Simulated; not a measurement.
# NaYTeS (built on the sites of a database entry of NaYS2): phonon inputs changed, part 2 of 2

Wanted: the effect of changed and faulty phonon settings on NaYTeS (built on the sites of a database entry of NaYS2).

DFT PBE+D3(BJ), scalar-relativistic, plane waves, PAW.

So far. Step 2 (Linear response at the zone centre): Before it was imposed, the acoustic sum rule was missed by 2.2e-4 eV/Å² and the charge sum rule by 0.0028 e. Small misses are needed for a sound result but don't prove that mesh and cutoff are converged. The lowest optical mode is real, 115 cm⁻¹.

The structure was built from a prototype and need not be the compound's stable phase.

In doubt: the program warns that the response may not be converged on this k-mesh (step 5), which bears on the force constants and all frequencies.

## Step 3: The dispersion

Stability and thermal properties need the whole zone. Linear response on a 2×2×2 q mesh gives force constants as far as a supercell of that size would, and the tensors from the zone-centre run are typed in so that the long-range dipole term is interpolated apart.

The input, input.yaml:

```yaml
crystal:
  lattice:
    - [2.0652939923, 1.1923980424, 6.9865904464]
    - [-2.0652939923, 1.1923980424, 6.9865904464]
    - [0.0, -2.3847960848, 6.9865904464]
  atoms:
    - { symbol: Na, position: [0.0079661827, 0.0079661827, 0.0079661827] }
    - { symbol: "Y", position: [0.4895830921, 0.4895830921, 0.4895830921] }
    - { symbol: Te, position: [0.2458510347, 0.2458510347, 0.2458510347] }
    - { symbol: S, position: [0.7565996905, 0.7565996905, 0.7565996905] }
kpoints:
  mp_grid: { grid: [6, 6, 6] }
hamiltonian:
  xc: pbe
  dispersion: d3bj
scf:
  occupations: { method: fixed }
output:
  eigenvalues: true
phonons:
  method: dfpt
  qmesh: [2, 2, 2]
  temperatures: { t_max: 1000, t_step: 50 }
  qpath:
    path:
      - [[0.0, 0.0, 0.0], [-0.5, -0.5, -0.5], [-0.5, -0.18608539, -0.81391461]]
      - [[-0.18608539, 0.18608539, -0.5], [0.0, 0.0, -0.5], [0.0, 0.0, 0.0], [0.0, 0.3430427, -0.3430427]]
      - [[-0.3430427, 0.0, -0.6569573], [-0.5, 0.0, -0.5], [0.0, 0.0, 0.0]]
    npoints: 10
  non_analytic_term:
    high_frequency_dielectric_tensor: [[7.7791, 0.0, 0.0], [0.0, 7.7791, 0.0], [0.0, 0.0, 5.3447]]
    born_effective_charges:
      - { species: Na, tensor: [[1.0908, 0.0, 0.0], [0.0, 1.0908, 0.0], [0.0, 0.0, 1.7312]] }
      - { species: "Y", tensor: [[4.346, 0.0, 0.0], [0.0, 4.346, 0.0], [0.0, 0.0, 1.9343]] }
      - { species: Te, tensor: [[-2.5052, 0.0, 0.0], [0.0, -2.5052, 0.0], [0.0, 0.0, -1.6195]] }
      - { species: S, tensor: [[-2.9316, 0.0, 0.0], [0.0, -2.9316, 0.0], [0.0, 0.0, -2.046]] }
    source: "zone-centre run at this cell"
```

Launch:

```console
> dft run input.yaml --threads 8 --pin off --max-ram 14336MiB --backend cpu --events-out ev --progress --plain --runs-dir out
```

Numbers of over 12 decimals in the logs are rounded to 6 here.

Log:

```text
Warning: phonons: the dynamical matrix that this run interpolates holds no multipole term above the dipole-dipole one, and a site of this crystal is no centre of inversion, so its interpolated transverse optical and acoustic branches and sound speeds can stay off near Gamma, and the density of states and the thermodynamics with them. What a run solves at a wave vector of phonons.qpoints, Gamma apart, where the deck admits one, is free of this, and under fd what a larger phonons.supercell samples
[...]
Crystal: 4 atoms, lattice volume = 103.233 Å³
Basis set: ecut = 420 eV, 1991 PW (Γ), exchange–correlation on 100×100×100 points (8 copies of the dense FFT grid, shifted against one another)
Bands: 26, of which v1, the nominal top of the filled ones, is band 21 counted from 1 (20 counted from 0)
Symmetry: 6 space group operations
k-points: 32 of 216 (time reversal used)
[...]
SCF iter   1: F=—  HF=-13224.733189 eV  |F-HF|=—  |Δ(HF+E_count)|=         —  Δρ=1.29e-3  dr2=5.62e-3  ethr=1.77e-3  ⟨swp⟩=5.0  Hψ=3285  notcnv=0  defer=75
[...]
SCF iter  10: F=-13224.730355 eV  HF=-13224.730355 eV  |F-HF|=0.00e0  |Δ(HF+E_count)|=  3.82e-11  Δρ=7.25e-8  dr2=5.87e-12  ethr=1.00e-12  ⟨swp⟩=13.5  Hψ=5044  notcnv=0
SCF 1 converged in 10 iterations: F = -13224.730355 eV  dr2 = 5.87e-12
[...]
NSCF: frozen V_eff on 32 k-points
[...]
DFPT response loops at q = (0, 0, 0) (fractional): preconditioner auto → Resta (q_TF=auto, 2.349 Å⁻¹)  ε∞=7.5 (no band partly filled); β = 1.00, the filter's whole step (`scf.mixing.beta` (0.50) is not read by the response loops at its default; to damp them type it under 1.00, their step now; it binds the ground state too); Broyden in place of MSR1
[...]
SCF converged after 10 iterations
Free energy (F): -13224.730355 eV
[...]
Internal energy: -13224.730355 eV  (E = F + TS)
E sigma→0 (E₀):  -13224.730355 eV
Fermi energy:    7.535782 eV
[...]
--- Band table (eV; the first three rows and the last of 32) ---
  k-point 0: bands = [... 17 lower, 4.8483, 6.6404, 7.5358, 7.5358, 9.7004, 9.7004, 9.9108, 10.3231, ... 1 higher]
  k-point 1: bands = [... 17 lower, 4.8712, 6.1449, 6.7126, 7.1621, 9.5035, 10.1888, 10.2327, 10.9264, ... 1 higher]
  k-point 2: bands = [... 17 lower, 4.8243, 4.8686, 6.0196, 6.7477, 9.1584, 10.7256, 10.9238, 11.6581, ... 1 higher]
  k-point 31: bands = [... 17 lower, 4.8754, 5.1152, 7.4348, 7.4348, 9.7313, 9.7313, 9.9730, 11.4913, ... 1 higher]
--- Phonons (Γ-DFPT): 8 representative perturbations + reference (Σ response iterations 25) ---
  ASR residual: 1.020e-4 → 0.000e0 eV/Å²; symmetrization residual: 9.798e-6 eV/Å²
[...]
ASR residual per site (eV/Å²): 1.02e-4 1.05e-5 3.16e-5 1.88e-5
[...]
--- Phonons (arbitrary-q DFPT): 4 irreducible q on the 2×2×2 mesh ---
  q = [0.0000, 0.0000, 0.0000] (star 1, of the zone-centre solve; hermiticity 1.93e-6, symmetrization 7.12e-13): -0.00 -0.00 0.00 114.66 114.66 132.06 132.06 163.47 189.20 198.23 198.23 241.14
  q = [0.0000, 0.0000, -0.5000] (star 3, 12 solved perturbations on 68 of 216 k-point pairs; hermiticity 1.32e-6, symmetrization 3.50e-13): 71.70 72.49 101.81 115.53 141.49 141.53 154.12 164.26 181.86 202.63 222.25 247.25
  q = [0.0000, -0.5000, -0.5000] (star 3, 8 solved perturbations in 720 linear systems a pass and spin channel, the states on 112 of 216 k-point pairs; hermiticity 1.66e-6, symmetrization 1.89e-11): 64.38 69.97 92.87 118.15 134.42 139.81 148.33 171.55 186.53 202.43 230.96 241.46
[...]
sum rule: each row above includes the acoustic sum rule's correction from the zone centre's row sums; it moved no ω² by more than (1.10 cm⁻¹)²
  mesh force constants: q→R imaginary residual 0.00e0; ASR residual 1.020e-4 → 0.000e0 eV/Å²; symmetrization residual 6.217e-15 eV/Å²
  interpolated dispersion: 74 rows × 12 modes
  density of states and harmonic sums: on the 18×18×18 q-mesh, interpolated from the force constants of a 2×2×2 supercell (with the dipole–dipole term of supplied tensors)
  largest difference from the sums on the solved wave vectors: F 7.39e-2 eV, S 1.06e-4 and C_V 3.22e-5 eV/K
  zero-point energy: 0.110562 eV/cell   skipped modes (ω ≤ 0): 3   left out of the sums: 4.29e-5 of the cell's modes: C_V's classical limit lies that fraction below 3 k_B per atom; for a crystal, a wire or a layer, F and S can be off by more, and a phonons.interpolated_qmesh denser along its periods is the remedy for the sampling
```

It took 2.6 min on 8 threads of Arm Neoverse V2, shared host; peak memory 1.4 GiB; 20 min of CPU time.

Numbers from this step:

```
sum-rule residual before enforcement                    : 1.02e-4 eV/Å²
lowest frequency on the path                            : 0 cm⁻¹
highest frequency on the path or at a solved wavevector : 275 cm⁻¹
lowest mode on the q mesh (acoustic modes at Γ apart)   : 41.08 cm⁻¹
```

Frequencies (cm⁻¹) solved at each irreducible wavevector; negative means imaginary. Frequencies by wavevector, by row:

```
q in reciprocal lattice units  star  mode 1  mode 2  mode 3  mode 4  mode 10  mode 11  mode 12
                        0 0 0     1       0       0       0   114.7    198.2    198.2    241.1
                     0 0 -0.5     3    71.7    72.5   101.8   115.5    202.6    222.2    247.2
                  0 -0.5 -0.5     3    64.4      70    92.9   118.2    202.4      231    241.5
               -0.5 -0.5 -0.5     1    41.1    41.1    62.6    97.9    199.6    218.4    274.9
```

Symmetry leaves 4 wavevectors to solve. The lowest mode among them, the acoustic zeros apart, lies at q = (-0.5, -0.5, -0.5) and is real, 41.1 cm⁻¹.

## Step 4: Test: Anderson mixing at beta 1.5

The change under test: Anderson mixing at beta 1.5. Strong mixing can keep the SCF from settling. Against the base run the input also has no typed dielectric and Born tensors, no q mesh and a cap on SCF iterations.

input.yaml, the sections that differ from step 3:

```yaml
scf:
  occupations: { method: fixed }
  max_iter: 60
  mixing: { algorithm: anderson, beta: 1.5, ndim: 1, preconditioner: none }
phonons:
  method: dfpt
# crystal, kpoints, hamiltonian, output: as in step 3
```

Log:

```text
Error: invalid value for `scf.mixing.beta`: must be finite and in (0, 1]; got 1.5
```

It took 0.02 s on 8 threads; peak memory 0.031 GiB.

The input was rejected at the start.

The program's message: “Error: invalid value for `scf.mixing.beta`: must be finite and in (0, 1]; got 1.5”

The fault put into the input: mixing far too strong.

## Step 5: Test: SCF threshold 1e-07 eV

The change under test: SCF threshold 1e-07 eV. Left out, the threshold of a response run is 1e-10 eV or tighter, since second derivatives need a tighter ground state than energies do; the typed value is looser. Against the base run the input also has its own field response in place of the typed tensors.

input.yaml, the sections that differ from step 4:

```yaml
scf:
  occupations: { method: fixed }
  convergence: { dr2_threshold: 1.0e-07 }
phonons:
  method: dfpt
  dielectric: true
  rigid_motions: translations
  qmesh: [2, 2, 2]
  temperatures: { t_max: 1000, t_step: 50 }
  qpath:
    path:
      - [[0.0, 0.0, 0.0], [-0.5, -0.5, -0.5], [-0.5, -0.18608539, -0.81391461]]
      - [[-0.18608539, 0.18608539, -0.5], [0.0, 0.0, -0.5], [0.0, 0.0, 0.0], [0.0, 0.3430427, -0.3430427]]
      - [[-0.3430427, 0.0, -0.6569573], [-0.5, 0.0, -0.5], [0.0, 0.0, 0.0]]
    npoints: 10
# crystal, kpoints, hamiltonian, output: as in step 4
```

Log:

```text
[...]
Crystal: 4 atoms, lattice volume = 103.233 Å³
Basis set: ecut = 420 eV, 1991 PW (Γ), exchange–correlation on 100×100×100 points (8 copies of the dense FFT grid, shifted against one another)
Bands: 26, of which v1, the nominal top of the filled ones, is band 21 counted from 1 (20 counted from 0)
Symmetry: 6 space group operations
k-points: 68 of 216 (irreducible under 2 space group operations, time reversal used)
[...]
SCF iter   1: F=—  HF=-13224.733350 eV  |F-HF|=—  |Δ(HF+E_count)|=         —  Δρ=1.30e-3  dr2=5.69e-3  ethr=1.77e-3  ⟨swp⟩=5.0  Hψ=6872  notcnv=0  defer=159
[...]
SCF iter   7: F=-13224.730355 eV  HF=-13224.730355 eV  |F-HF|=3.33e-9  |Δ(HF+E_count)|=   3.82e-8  Δρ=2.66e-6  dr2=1.00e-8  ethr=2.38e-10  ⟨swp⟩=15.9  Hψ=14074  notcnv=0
SCF 1 converged in 7 iterations: F = -13224.730355 eV  dr2 = 1.00e-8
[...]
Bands: 22, of which v1, the nominal top of the filled ones, is band 21 counted from 1 (20 counted from 0)
k-points: 182 of 1728 (time reversal used)
[...]
Eigensolver: Dense (182 Hₖ)
SCF iter   1: F=—  HF=-13224.728018 eV  |F-HF|=—  |Δ(HF+E_count)|=         —  Δρ=1.60e-4  dr2=5.05e-5  ethr=1.00e-1
[...]
SCF iter   4: F=-13224.728011 eV  HF=-13224.728011 eV  |F-HF|=1.47e-8  |Δ(HF+E_count)|=   1.03e-7  Δρ=5.37e-6  dr2=4.31e-8  ethr=1.78e-9
SCF 1 converged in 4 iterations: F = -13224.728011 eV  dr2 = 4.31e-8
[...]
SCF converged after 7 iterations
Free energy (F): -13224.730355 eV
[...]
Internal energy: -13224.730355 eV  (E = F + TS)
E sigma→0 (E₀):  -13224.730355 eV
Fermi energy:    7.535772 eV
[...]
--- Band table (eV; the first three rows and the last of 68) ---
  k-point 0: bands = [... 17 lower, 4.8483, 6.6404, 7.5358, 7.5358, 9.7004, 9.7004, 9.9108, 10.3230, ... 1 higher]
  k-point 1: bands = [... 17 lower, 4.8712, 6.1449, 6.7126, 7.1621, 9.5035, 10.1888, 10.2327, 10.9263, ... 1 higher]
  k-point 2: bands = [... 17 lower, 4.8242, 4.8686, 6.0196, 6.7477, 9.1584, 10.7256, 10.9238, 11.6581, ... 1 higher]
  k-point 67: bands = [... 17 lower, 4.8754, 5.1152, 7.4347, 7.4347, 9.7313, 9.7313, 9.9730, 11.4912, ... 1 higher]
[...]
ASR residual: 4.617e-3 → 0.000e0 eV/Å²; symmetrization residual: 4.256e-7 eV/Å²
[...]
ASR residual per site (eV/Å²): 9.99e-4 1.27e-3 4.62e-3 4.92e-4
[...]
ε∞ (high-frequency dielectric tensor):
        7.765257     0.000000     0.000000
        0.000000     7.765257    -0.000000
        0.000000    -0.000000     5.344934
  ε⁰ (static dielectric tensor: ions relaxed, cell fixed):
       17.214200    -0.000000    -0.000000
       -0.000000    17.214200    -0.000000
       -0.000000    -0.000000     9.640623
  ε⁰ − ε∞ (ionic part):
        9.448942    -0.000000    -0.000000
       -0.000000     9.448942    -0.000000
       -0.000000    -0.000000     4.295689
[...]
Born effective charges Z* (e; rows j = field, columns β = displacement):
    site 0:
         1.09071    0.00000    0.00000
         0.00000    1.09071   -0.00000
         0.00000   -0.00000    1.73166
    site 1:
         4.34558    0.00000    0.00000
         0.00000    4.34558   -0.00000
         0.00000   -0.00000    1.93466
    site 2:
        -2.50448    0.00000   -0.00000
         0.00000   -2.50448    0.00000
        -0.00000    0.00000   -1.62041
    site 3:
        -2.93181    0.00000    0.00000
        -0.00000   -2.93181    0.00000
         0.00000    0.00000   -2.04591
  Z* charge neutrality: 2.476e-3 e pre-enforcement
  solved inside a basis spanned on kpoints, on 12×12×12 k-points, its susceptibility summed on 14×14×14: ε∞ is read to err by 3.4e-2, Z* by 4.2e-2 e (field_mesh: kpoints solves on kpoints); Z* is corrected for what the basis lacks
  optical modes at Γ without the LO–TO term, one row a degenerate level:
      ω (cm⁻¹)  modes    IR ((D/Å)²/amu)
        114.66      2             3.8384
        132.06      2             1.1830
        163.47      1             2.9166
        189.20      1             1.9102
        198.23      2            21.8060
        241.14      1             2.6405
  optical modes at Γ + LO–TO along q̂ = [1.0000, 0.0000, 0.0000]:
      ω (cm⁻¹)  modes    IR ((D/Å)²/amu)
        114.66      1             1.9192
        122.29      1             0.2013
        132.06      1             0.5915
        136.12      1             0.2386
        163.47      1             2.9166
        189.20      1             1.9102
        198.23      1            10.9030
        241.14      1             2.6405
        268.50      1            12.9738
  optical modes at Γ + LO–TO along q̂ = [0.0000, 1.0000, 0.0000]:
      ω (cm⁻¹)  modes    IR ((D/Å)²/amu)
        114.66      1             1.9192
        122.29      1             0.2013
        132.06      1             0.5915
        136.12      1             0.2386
        163.47      1             2.9166
        189.20      1             1.9102
        198.23      1            10.9030
        241.14      1             2.6405
        268.50      1            12.9738
  optical modes at Γ + LO–TO along q̂ = [0.0000, 0.0000, 1.0000]:
      ω (cm⁻¹)  modes    IR ((D/Å)²/amu)
        114.66      2             3.8384
        132.06      2             1.1830
        175.25      1             0.2569
        198.23      2            21.8060
        207.83      1             1.1649
        275.00      1             6.0455
--- Phonons (arbitrary-q DFPT): 4 irreducible q on the 2×2×2 mesh ---
[...]
interpolated dispersion: 74 rows × 12 modes
[...]
```

Run time: 4.2 min. Hardware: 8 threads; peak memory 1.6 GiB; 32 min of CPU time.

This step gave:

```yaml
sum_rule_residual_before_enforcement: 0.004617 eV/Å²
miss_of_the_charge_sum_rule: 0.002476 e
estimated_error_of_the_dielectric_tensor: 0.03408
estimated_error_of_the_born_charges: 0.04166 e
mean_high_frequency_dielectric_constant: 6.958
mean_static_dielectric_constant: 14.69
```

Frequencies (cm⁻¹) solved at each irreducible wavevector; negative means imaginary. Frequencies by wavevector, by row:

(Unchanged from step 3.)

Without the LO-TO term. Patterns of degenerate modes are one choice out of their space. Modes at Γ, with each element's share of the kinetic energy:

```
mode  frequency (cm⁻¹)  symmetry  Na %  Y %  Te %  S %
   1               0.0  acoustic     8   33    47   12
   2               0.0  acoustic     8   33    47   12
   3               0.0  acoustic     8   33    47   12
   4             114.7         E     4   50    39    6
   5             114.7         E     4   50    39    6
   6             132.1         E    83    1    14    2
   7             132.1         E    83    1    14    2
   8             163.5        A1    44   12    41    2
   9             189.2        A1    44   19    11   27
  10             198.2         E     4   16     0   80
  11             198.2         E     4   16     0   80
  12             241.1        A1     4   36     0   60
```

With SCF threshold 1e-07 eV the modes on the same q mesh, paired by rank, move by less than 0.1 cm⁻¹.

The log warns of the k mesh: “the force constants stand on the 6×6×6 k-mesh, whose period is 11.15 times the interband length at k = (0.0000, 0.0000, 0.0000), direct gap 2.165 eV, under 14: take them and everything formed from them as unconverged”.

## Step 6: Outcome

```
highest optical mode at the zone centre (no LO-TO term), base                   : 241 cm⁻¹
lowest optical zone-centre mode, base                                           : 115 cm⁻¹
highest optical mode at the zone centre (no LO-TO term), SCF threshold 1e-07 eV : 241 cm⁻¹
lowest optical zone-centre mode, SCF threshold 1e-07 eV                         : 115 cm⁻¹
```

With Anderson mixing at beta 1.5 the run was refused at the start: mixing far too strong. With SCF threshold 1e-07 eV the modes on the same q mesh, paired by rank, move by less than 0.1 cm⁻¹. With the field response the log warns that the k mesh is coarse for the force constants too, so the frequencies may not be converged. The q mesh stands for a supercell only 8.3 Å across, so branches between the solved wavevectors are rough. The program warns that the interpolation holds no quadrupole term, so branches close to Γ can be off in this crystal. In at least one run the field response is not settled by the k meshes in reach, so its dielectric tensor, Born charges and longitudinal modes are rough. The program warns that the Raman tensors are not converged in the k mesh, so the intensities are rough. Spin-orbit coupling is left out, which can matter for the heavy elements here. In the phonons the program treats the change of the C6 weights of the dispersion term with coordination only in part. The starting cell was built on a prototype and not taken from a measurement, so the phase need not exist. These are harmonic frequencies at zero temperature: anharmonic shifts, linewidths and thermal expansion are left out.

[Logs are printed without paths, hosts, clocks, repeated set-up lines and the standing remarks that a program may print on its own settings, such as how far it seeks lower states.]

[Hosts, paths, dates, database ids (printed as entryN), source tags and the programs' standing remarks are cut or masked in the printed files.]
